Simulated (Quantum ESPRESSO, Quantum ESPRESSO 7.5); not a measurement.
# Ballistic transmission: Pb chain with one O atom in line

Aim: the zero-bias transmission with pwcond for this junction: Pb chain with one O atom in line.

Program: Quantum ESPRESSO 7.5. Level of theory: plane-wave DFT, PBE, GBRV ultrasoft pseudopotentials. Results are calculated unless marked as measured.

## (1) The starting structure

The cell holds 11 atoms: 10 Pb and 1 O. Cell: a = 7.500 Å, b = 7.500 Å, c = 30.020 Å, α = 90.0°, β = 90.0°, γ = 90.0°. Regions: left lead, 5 atoms (5 Pb); channel, 1 atom (1 O); right lead, 5 atoms (5 Pb). Vacuum lies along a and b. The structure is stacked along c, and the current runs across the ab planes.

## (2) SCF with pw.x

One periodic cell holds a stretch of lead, the junction and more lead; the atoms stay as built.

scf.in

```
&control
  prefix = 'scf'
  outdir = './out'
  pseudo_dir = './pseudo'
  calculation = 'scf'
  tprnfor = .true.
/
&system
  ibrav = 0
  nat = 11
  ntyp = 2
  ecutwfc = 34
  ecutrho = 170
  occupations = 'smearing'
  smearing = 'mv'
  degauss = 0.01
/
&electrons
  conv_thr = 1e-07
  mixing_beta = 0.25
  electron_maxstep = 120
  mixing_mode = 'local-TF'
/
ATOMIC_SPECIES
  Pb  207.2000  pb_pbe_v1.uspp.F.UPF
  O   15.9990  o_pbe_v1.2.uspp.F.UPF
CELL_PARAMETERS angstrom
  7.50000000000000 0.00000000000000 0.00000000000000
  0.00000000000000 7.50000000000000 0.00000000000000
  0.00000000000000 0.00000000000000 30.02020000000000
ATOMIC_POSITIONS crystal
  Pb  0.500000000000 0.500000000000 0.000000000000
  Pb  0.500000000000 0.500000000000 0.096601621575
  Pb  0.500000000000 0.500000000000 0.193203243150
  Pb  0.500000000000 0.500000000000 0.289804864724
  Pb  0.500000000000 0.500000000000 0.386406486299
  O   0.500000000000 0.500000000000 0.451699189213
  Pb  0.500000000000 0.500000000000 0.516991892126
  Pb  0.500000000000 0.500000000000 0.613593513701
  Pb  0.500000000000 0.500000000000 0.710195135276
  Pb  0.500000000000 0.500000000000 0.806796756850
  Pb  0.500000000000 0.500000000000 0.903398378425
K_POINTS automatic
  1 1 3 0 0 0
```

The run is started by

```
$ OMP_NUM_THREADS=1 mpirun -n 2 pw.x -nk 1 -in scf.in > scf.out
```

Log:

```text
Program PWSCF v.7.5 starts
[citation notice left out]

     Parallel version (MPI & OpenMP), running on       2 processor cores
     Number of MPI processes:                 2
     Threads/MPI process:                     1

     MPI processes distributed on     1 nodes
[...]
Current dimensions of program PWSCF are:
     Max number of different atomic species (ntypx) = 10
     Max number of k-points (npk) =  40000
     Max angular momentum in pseudopotentials (lmaxx) =  4
     Message from routine setup:
     using ibrav=0 with symmetry is DISCOURAGED, use correct ibrav instead

     R & G space division:  proc/nbgrp/npool/nimage =       2
     Subspace diagonalization in iterative solution of the eigenvalue problem:
     a serial algorithm will be used

     Parallelization info
     --------------------
     sticks:   dense  smooth     PW     G-vecs:    dense   smooth      PW
     Min        1354    1088    276               213244   152638   19456
     Max        1355    1089    277               213267   152645   19465
     Sum        2709    2177    553               426511   305283   38921

     Using Slab Decomposition

     bravais-lattice index     =            0
     lattice parameter (alat)  =      14.1729  a.u.
     unit-cell volume          =   11395.4823 (a.u.)^3
     number of atoms/cell      =           11
     number of atomic types    =            2
     number of electrons       =       146.00
     number of Kohn-Sham states=           88
     kinetic-energy cutoff     =      34.0000  Ry
     charge density cutoff     =     170.0000  Ry
     scf convergence threshold =      1.0E-07
     mixing beta               =       0.2500
     number of iterations used =            8  local-TF  mixing
     Exchange-correlation= SLA  PW   PBE  PBE
                           (   1   4   3   4   0   0   0)

     celldm(1)=  14.172946  celldm(2)=   0.000000  celldm(3)=   0.000000
     celldm(4)=   0.000000  celldm(5)=   0.000000  celldm(6)=   0.000000

     crystal axes: (cart. coord. in units of alat)
               a(1) = (   1.000000   0.000000   0.000000 )
               a(2) = (   0.000000   1.000000   0.000000 )
               a(3) = (   0.000000   0.000000   4.002693 )

     reciprocal axes: (cart. coord. in units 2 pi/alat)
               b(1) = (  1.000000  0.000000  0.000000 )
               b(2) = (  0.000000  1.000000  0.000000 )
               b(3) = (  0.000000  0.000000  0.249832 )

     PseudoPot. # 1 for Pb read from file:
     ./pseudo/pb_pbe_v1.uspp.F.UPF
     Pseudo is Ultrasoft + core correction, Zval = 14.0
     Generated by new atomic code, or converted to UPF format
     Using radial grid of  899 points,  6 beta functions with:
                l(1) =   0
                l(2) =   0
                l(3) =   1
                l(4) =   1
                l(5) =   2
                l(6) =   2
     Q(r) pseudized with  6 coefficients,  rinner =    1.000   1.000   1.000
                                                       1.000   1.000

     PseudoPot. # 2 for O  read from file:
     ./pseudo/o_pbe_v1.2.uspp.F.UPF
     Pseudo is Ultrasoft + core correction, Zval =  6.0
     Generated by new atomic code, or converted to UPF format
     Using radial grid of  737 points,  5 beta functions with:
                l(1) =   0
                l(2) =   0
                l(3) =   1
                l(4) =   1
                l(5) =   2
     Q(r) pseudized with  8 coefficients,  rinner =    0.900   0.900   0.900
                                                       0.900   0.900

     atomic species   valence    mass     pseudopotential
     Pb               14.00   207.20000     Pb( 1.00)
     O                 6.00    15.99900     O ( 1.00)

      8 Sym. Ops. (no inversion) found

   Cartesian axes

     site n.     atom                  positions (alat units)
         1        Pb     tau(   1) = (   0.5000000   0.5000000   0.0000000  )
         2        Pb     tau(   2) = (   0.5000000   0.5000000   0.3866667  )
         3        Pb     tau(   3) = (   0.5000000   0.5000000   0.7733333  )
         4        Pb     tau(   4) = (   0.5000000   0.5000000   1.1600000  )
         5        Pb     tau(   5) = (   0.5000000   0.5000000   1.5466667  )
         6        O      tau(   6) = (   0.5000000   0.5000000   1.8080133  )
         7        Pb     tau(   7) = (   0.5000000   0.5000000   2.0693600  )
         8        Pb     tau(   8) = (   0.5000000   0.5000000   2.4560267  )
         9        Pb     tau(   9) = (   0.5000000   0.5000000   2.8426933  )
        10        Pb     tau(  10) = (   0.5000000   0.5000000   3.2293600  )
        11        Pb     tau(  11) = (   0.5000000   0.5000000   3.6160267  )

     number of k points=     2  Marzari-Vanderbilt smearing, width (Ry)=  0.0100
                       cart. coord. in units 2pi/alat
        k(    1) = (   0.0000000   0.0000000   0.0000000), wk =   0.6666667
        k(    2) = (   0.0000000   0.0000000   0.0832773), wk =   1.3333333

     Dense  grid:   426511 G-vectors     FFT dimensions: (  60,  60, 240)

     Smooth grid:   305283 G-vectors     FFT dimensions: (  54,  54, 216)

     Estimated max dynamical RAM per process >     957.56 MB

     Estimated total dynamical RAM >       1.87 GB

     Check: negative core charge=   -0.000002

     Initial potential from superposition of free atoms

     starting charge     145.9765, renormalised to     146.0000

     negative rho (up, down):  1.526E-01 0.000E+00
     Starting wfcs are   94 randomized atomic wfcs

     total cpu time spent up to now is        4.0 secs

     per-process dynamical memory:   220.5 Mb

     Self-consistent Calculation

     iteration #  1     ecut=    34.00 Ry     beta= 0.25
     Davidson diagonalization with overlap
     ethr =  1.00E-02,  avg # of iterations =  2.0

     Threshold (ethr) on eigenvalues was too large:
     Diagonalizing with lowered threshold

     Davidson diagonalization with overlap
     ethr =  7.31E-04,  avg # of iterations =  2.5

     negative rho (up, down):  1.526E-01 0.000E+00

     total cpu time spent up to now is       20.9 secs

     total energy              =   -1672.91660715 Ry
     estimated scf accuracy    <       1.08564740 Ry

     iteration #  2     ecut=    34.00 Ry     beta= 0.25
[...]
negative rho (up, down):  1.551E-01 0.000E+00

[...]
total energy              =   -1672.72875556 Ry
     estimated scf accuracy    <       0.56456134 Ry

     iteration #  3     ecut=    34.00 Ry     beta= 0.25
[...]
negative rho (up, down):  1.557E-01 0.000E+00

[...]
total energy              =   -1672.80714824 Ry
     estimated scf accuracy    <       0.07567734 Ry

     iteration #  4     ecut=    34.00 Ry     beta= 0.25
[...]
negative rho (up, down):  1.579E-01 0.000E+00

[...]
total energy              =   -1672.80599691 Ry
     estimated scf accuracy    <       0.06071534 Ry

     iteration #  5     ecut=    34.00 Ry     beta= 0.25
[...]
negative rho (up, down):  1.582E-01 0.000E+00

[...]
total energy              =   -1672.80379746 Ry
     estimated scf accuracy    <       0.01967587 Ry

     iteration #  6     ecut=    34.00 Ry     beta= 0.25
[...]
negative rho (up, down):  1.591E-01 0.000E+00

[...]
total energy              =   -1672.80589731 Ry
     estimated scf accuracy    <       0.00387566 Ry

     iteration #  7     ecut=    34.00 Ry     beta= 0.25
[...]
negative rho (up, down):  1.600E-01 0.000E+00

[...]
total energy              =   -1672.80621233 Ry
     estimated scf accuracy    <       0.00171164 Ry

     iteration #  8     ecut=    34.00 Ry     beta= 0.25
[...]
negative rho (up, down):  1.619E-01 0.000E+00

[...]
total energy              =   -1672.80652825 Ry
     estimated scf accuracy    <       0.00304291 Ry

     iteration #  9     ecut=    34.00 Ry     beta= 0.25
[...]
negative rho (up, down):  1.630E-01 0.000E+00

[...]
total energy              =   -1672.80682389 Ry
     estimated scf accuracy    <       0.00012974 Ry

     iteration # 10     ecut=    34.00 Ry     beta= 0.25
[...]
negative rho (up, down):  1.634E-01 0.000E+00

[...]
total energy              =   -1672.80687946 Ry
     estimated scf accuracy    <       0.00003545 Ry

     iteration # 11     ecut=    34.00 Ry     beta= 0.25
[...]
negative rho (up, down):  1.636E-01 0.000E+00

[...]
total energy              =   -1672.80688570 Ry
     estimated scf accuracy    <       0.00001181 Ry

     iteration # 12     ecut=    34.00 Ry     beta= 0.25
[...]
negative rho (up, down):  1.634E-01 0.000E+00

[...]
total energy              =   -1672.80688616 Ry
     estimated scf accuracy    <       0.00000565 Ry

     iteration # 13     ecut=    34.00 Ry     beta= 0.25
[...]
negative rho (up, down):  1.635E-01 0.000E+00

[...]
total energy              =   -1672.80688754 Ry
     estimated scf accuracy    <       0.00000096 Ry

     iteration # 14     ecut=    34.00 Ry     beta= 0.25
[...]
negative rho (up, down):  1.634E-01 0.000E+00

[...]
total energy              =   -1672.80688826 Ry
     estimated scf accuracy    <       0.00000026 Ry

     iteration # 15     ecut=    34.00 Ry     beta= 0.25
[...]
negative rho (up, down):  1.634E-01 0.000E+00

[...]
End of self-consistent calculation

          k = 0.0000 0.0000 0.0000 ( 38193 PWs)   bands (ev):

   -21.8044 -19.0685 -18.7109 -18.5925 -18.5917 -18.5911 -18.5902 -18.5721
   -18.5721 -18.5643 -18.5209 -18.5209 -18.4696 -18.2716 -18.2716 -18.2111
   -18.2111 -18.2081 -18.1613 -18.1613 -18.0934 -18.0925 -18.0916 -18.0908
   -18.0799 -18.0780 -18.0692 -18.0686 -18.0686 -18.0597 -18.0578 -18.0397
   -18.0378 -18.0333 -18.0314 -17.9752 -17.9752 -17.9229 -17.9229 -17.9122
   -17.9120 -17.9103 -17.9103 -17.8597 -17.8597 -17.8464 -17.8371 -17.8371
   -17.7210 -17.6136 -17.1945 -11.0631 -10.6627 -10.4354 -10.3215  -9.7085
    -9.6332  -8.6074  -8.4937  -7.1920  -7.1531  -5.2916  -5.2916  -4.8937
    -3.1330  -1.8080  -1.8080  -1.7096  -1.7096  -1.6756  -1.3911  -1.3911
    -1.2270  -1.2270  -0.9459  -0.6683  -0.6683  -0.3807  -0.3807   0.2966
     0.2966   0.6825   0.6825   1.1253   1.1302   1.2392   1.2392   1.5476

          k = 0.0000 0.0000 0.0833 ( 38157 PWs)   bands (ev):

   -21.8044 -19.0686 -18.7050 -18.5925 -18.5916 -18.5911 -18.5902 -18.5896
   -18.5721 -18.5721 -18.5209 -18.5209 -18.4322 -18.2715 -18.2715 -18.2515
   -18.2116 -18.2116 -18.1606 -18.1606 -18.0934 -18.0925 -18.0916 -18.0908
   -18.0799 -18.0780 -18.0692 -18.0692 -18.0597 -18.0578 -18.0397 -18.0379
   -18.0333 -18.0314 -18.0205 -17.9743 -17.9743 -17.9237 -17.9237 -17.9122
   -17.9120 -17.9103 -17.9103 -17.8852 -17.8593 -17.8593 -17.8373 -17.8373
   -17.6972 -17.6219 -17.1944 -11.0633 -10.6456 -10.5098 -10.1955  -9.9415
    -9.3470  -8.9680  -8.0971  -7.6164  -6.8595  -5.2916  -5.2916  -4.9581
    -2.9631  -2.0409  -1.8219  -1.8219  -1.6651  -1.6651  -1.4836  -1.4836
    -1.1058  -1.1058  -0.8016  -0.8016  -0.4962  -0.2501  -0.2501   0.1857
     0.1857   0.5426   0.7681   0.7681   1.1952   1.1952   1.2388   1.5599

     the Fermi energy is    -1.1339 ev

!    total energy              =   -1672.80688836 Ry
     estimated scf accuracy    <       0.00000007 Ry
     smearing contrib. (-TS)   =      -0.00224351 Ry
     internal energy E=F+TS    =   -1672.80464485 Ry

     The total energy is F=E-TS. E is the sum of the following terms:
     one-electron contribution =   -1501.78450353 Ry
     hartree contribution      =     796.85009898 Ry
     xc contribution           =    -640.23888636 Ry
     ewald contribution        =    -327.63135393 Ry

     convergence has been achieved in  15 iterations

     negative rho (up, down):  1.634E-01 0.000E+00

     Forces acting on atoms (cartesian axes, Ry/au):

     atom    1 type  1   force =     0.00000000    0.00000000    0.00939328
     atom    2 type  1   force =     0.00000000    0.00000000    0.00234867
     atom    3 type  1   force =     0.00000000    0.00000000   -0.00235699
     atom    4 type  1   force =     0.00000000    0.00000000   -0.02038856
     atom    5 type  1   force =     0.00000000    0.00000000   -0.10695406
     atom    6 type  2   force =     0.00000000    0.00000000   -0.00005457
     atom    7 type  1   force =     0.00000000    0.00000000    0.10684884
     atom    8 type  1   force =     0.00000000    0.00000000    0.02046472
     atom    9 type  1   force =     0.00000000    0.00000000    0.00244733
     atom   10 type  1   force =     0.00000000    0.00000000   -0.00230962
     atom   11 type  1   force =     0.00000000    0.00000000   -0.00943903

     Total force =     0.154564     Total SCF correction =     0.000288

[...]
=------------------------------------------------------------------------------=
   JOB DONE.
=------------------------------------------------------------------------------=
```

The job ended after 2.8 min (2 MPI ranks of Arm Neoverse V2, shared host; peak memory 1.9 GiB; 5.5 min of CPU time).

Numbers from this step:

* free energy: -22759.6972 eV
* Fermi energy: -1.134 eV

The program's own clock; routines nest. Time by routine:

```csv
routine,wall time (s),calls
PWSCF,166,1
electrons,159.5,1
c_bands,101.2,16
cegterg,99.29,32
h_psi,62.96,180
fftw,52.26,16282
vloc_psi,46.15,180
sum_band,29.31,16
newd,14.6,16
mix_rho,13.18,16
calbec,12.25,220
h_psi:calbec,8.13,180
add_vuspsi,8.12,180
ffts,8.12,1754
```

The run needed 15 iterations to bring the estimated error under 1e-07 Ry; the largest force on any atom, held or free, is 2.75 eV/Å.

(Part 1 of 3 ends here.)

[Logs are printed without paths, hosts, clocks, repeated set-up lines and the standing remarks that a program may print on its own settings, such as how far it seeks lower states.]

[Hosts, paths, dates, database ids (printed as entryN), source tags and the programs' standing remarks are cut or masked in the printed files.]

[Maps of the electrostatic potential energy from the unnamed code leave out the sawtooth potential of an applied field or a dipole correction, so their vacuum need not be flat; planar profiles and work functions include it.]
